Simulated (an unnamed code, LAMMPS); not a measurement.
# Amorphous Si0.30C0.70 (96 atoms): cheaper and dearer calculations compared, part 3 of 3

Aim: see how far forces, energy and pressure of amorphous Si0.30C0.70 (96 atoms) move when the settings change, and what each change costs. A setting counts as converged where the r.m.s. difference of forces stays under 1 % of the r.m.s. force.

unnamed code; Kohn-Sham DFT, PBE, PAW (set soft_2), plane waves.

The cell: 29 Si and 67 C. The quench rate of 50 K/ps is many orders above laboratory rates. The starting topology of bonds comes from the classical model.

So far. Step 7 (Accuracy high): Forces differ from the reference by 0.005 meV/Å r.m.s., 6.0e-4 % of their size, well within a tolerance of 1 %. Step 8 (With scf.eigensolver.kind = "davidson"): Forces differ from the reference by 0.004 meV/Å r.m.s., 4.0e-4 % of their size, well within a tolerance of 1 %.

## (10) What the reference run shows (continued)

Valence density in the ac plane at fractional y = 0.175, with atoms of Si and C within 0.2 Å of it. It is the smooth field of the valence electrons, not physical close to the nuclei.

Ten even steps from '_' (0.0 e/Å³) to '@' (1.9 e/Å³), each cell a mean:
```
__..::::..________________..--**##==::..__....::--::..__
..--++**==..________________::----::..__________________
..++%%@@##==::....____________....______________________
::++##%%%%##**++::..__________________________________..
::--====**%%@@%%==..______________..........______......
..::....--**%%%%==..____________........................
....____..--++==::..____________..................::....
....______..::::..________________..........__....::::::
..________........______________________________....::..
______....::::....____..........________..............__
____..--++++--..______..::--::....____..::--==--::..____
__..--**@@%%==..______..::::::....____..==##@@##--..____
__..--##@@##--..________........______..==##@@##--..____
____::==**==..______________..________..--##@@**::______
____..::::..__________________________..--##@@**::______
____......____________________________::++%%@@##==..____
..............______________________..::==##%%##==::....
--------==++==::..________....::::......::--====--......
::----++%%@@%%**--......::--==++==::..............____..
....::--**%%%%**--::..::--**%%%%**--..________..::::....
..____..--======::....::--**%%%%**::________..::====--..
________................::--++**++::________::++####==..
__________________________..--****--..____..--##@@%%++..
__________________________..==##%%++::......--**%%##--..
```
Columns run along a (9.8 Å), rows up along c (9.8 Å). Atoms in or near the plane, at fractional coordinates: Si at (0.93, 0.22), C at (0.20, 0.20), C at (0.23, 0.79), C at (0.79, 0.48), C at (0.10, 0.87), C at (0.53, 0.16), C at (0.87, 0.05), C at (0.79, 0.34), C at (0.15, 0.49).

Mean Löwdin charges: C -0.28, Si +0.77 e (they miss 0.95 % of the electrons, so they add up to more than the cell's charge). Within 0.4 eV of the Fermi level the largest share is C p (64 % of the projected weight).

## (11) Local order

These statistics describe the geometry on which the runs were made.

Density 2.83 g/cm³, 9.904 Å³ an atom.

Pair distribution functions g(r), in bins of 0.1 Å:

```csv
r (Å),total,C-C,C-Si,Si-Si
1.35,0.00,0.00,0.00,0.00
1.45,3.75,7.70,0.00,0.00
1.55,1.47,3.03,0.00,0.00
1.65,0.00,0.00,0.00,0.00
1.75,0.05,0.00,0.12,0.00
1.85,1.53,0.00,3.64,0.00
1.95,1.51,0.00,3.58,0.00
2.05,0.64,0.00,1.51,0.00
2.15,0.11,0.00,0.26,0.00
2.25,0.06,0.07,0.00,0.35
2.35,0.29,0.36,0.00,1.29
2.45,0.54,0.89,0.00,1.20
2.55,1.61,2.75,0.47,0.82
2.65,1.27,1.65,1.05,0.26
2.75,0.82,0.35,1.55,0.00
2.85,1.38,0.87,2.26,0.00
2.95,1.54,1.01,1.66,3.90
3.05,1.50,1.12,1.59,3.11
3.15,1.40,1.32,1.18,2.88
3.25,0.92,0.96,0.74,1.53
3.35,1.08,1.29,0.83,1.12
3.45,0.88,0.93,0.79,1.06
3.55,1.17,1.39,0.90,1.28
3.65,0.92,0.98,0.93,0.54
3.75,0.95,1.15,0.81,0.51
3.85,1.05,1.00,1.11,1.09
3.95,0.99,1.06,0.95,0.81
4.05,0.85,0.94,0.85,0.33
4.15,0.78,0.78,0.84,0.52
4.25,0.86,0.97,0.82,0.50
4.35,1.00,1.00,0.99,1.05
4.45,1.03,1.12,0.85,1.36
4.55,0.93,0.91,0.88,1.21
4.65,1.01,0.94,1.09,1.00
4.75,0.83,0.87,0.85,0.56
4.85,1.06,1.03,1.14,0.84
```

A closer look about C59, which bears the longest force: 9 atoms, nearest first, numbered in the order of the input, with positions taken from that point.

```csv
atom,x,y,z,distance (Å),Löwdin charge (e),Fx,Fy,Fz (eV/Å)
C59,0.00,0.00,0.00,0.00,0.02,1.53,2.46,2.20
C73,0.57,-1.26,0.35,1.42,0.06,0.13,-1.83,1.19
C88,0.32,1.01,0.96,1.43,-0.24,-1.18,-1.87,-1.73
C69,-0.23,0.28,-1.40,1.45,-0.17,-0.37,-1.55,-1.08
C31,0.80,1.21,-1.89,2.38,-0.30,1.44,0.87,-1.23
C76,-0.45,-0.95,-2.23,2.46,-0.30,-0.14,-1.15,-0.03
C30,-0.24,-2.12,1.24,2.47,-0.39,-1.01,0.81,-2.60
C83,1.96,-1.59,-0.08,2.52,-0.33,1.03,0.91,0.74
C64,-0.08,2.43,0.86,2.58,-0.32,0.13,0.35,0.14
```

## (12) Outcome

- free energy per atom: -366.4126 eV/atom
- pressure: -1.352 GPa
- r.m.s. force component: 0.9129 eV/Å
- wall time of the 6 DFT runs: 12 min

Tightening the reference moves its forces by 0.046 % with a cutoff of 600 eV and 6.0e-4 % with the preset high at the same cutoff, within the tolerance. No finished run tests a denser k-mesh on its own, so convergence there is open, and in a cell without a clear gap sampling can be the largest error. Of the other numerical variants, scf.eigensolver.kind = "davidson" (4.0e-4 %) stays within 1 % of the reference. Dispersion D4 (8.7 %) is in doubt, since the dispersion model switches parameters near this geometry. The change to own harder PAW set (820 eV) moves the forces by 2.5 meV/Å r.m.s. (0.28 %). Left aside here: dispersion D4 (79 meV/Å).

39 levels are partly filled, by over 2 % (on the run's k-points): no clear gap opens at this level. Levels of broken or missing bonds inside a gap of the host would look the same.

What to keep in mind: The geometry was minimised with a classical potential after classical dynamics and isn't relaxed at this level: its force components are 0.91 eV/Å r.m.s. The stress is far from hydrostatic: its diagonal is -4.1, 0.5, -0.4 GPa, compression counted positive.

Wall times in the study that this comes from, which may hold more runs than are used here (Si29C67, 96 atoms), on shared hosts:

| program | run | level | k-mesh | cutoff | hardware | runs | wall time |
| --- | --- | --- | --- | --- | --- | --- | --- |
| unnamed code | SCF and DOS | PBE | 2×2×2 | 420 eV | 4 threads of AMD EPYC 7B13 (Zen 3) | 3 | 82 s to 1.9 min each |
| unnamed code | SCF and DOS | PBE | 2×2×2 | 600 eV | 4 threads of AMD EPYC 7B13 (Zen 3) | 1 | 2.5 min |
| unnamed code | SCF and DOS | PBE+D4 | 2×2×2 | 420 eV | 4 threads of AMD EPYC 7B13 (Zen 3) | 1 | 79 s |
| unnamed code | SCF and DOS | PBE | 2×2×2 | 820 eV | 4 threads of AMD EPYC 7B13 (Zen 3) | 1 | 3.9 min |

[Logs are printed without paths, hosts, clocks, repeated set-up lines and the standing remarks that a program may print on its own settings, such as how far it seeks lower states.]

[Hosts, paths, dates, database ids (printed as entryN), source tags and the programs' standing remarks are cut or masked in the printed files.]
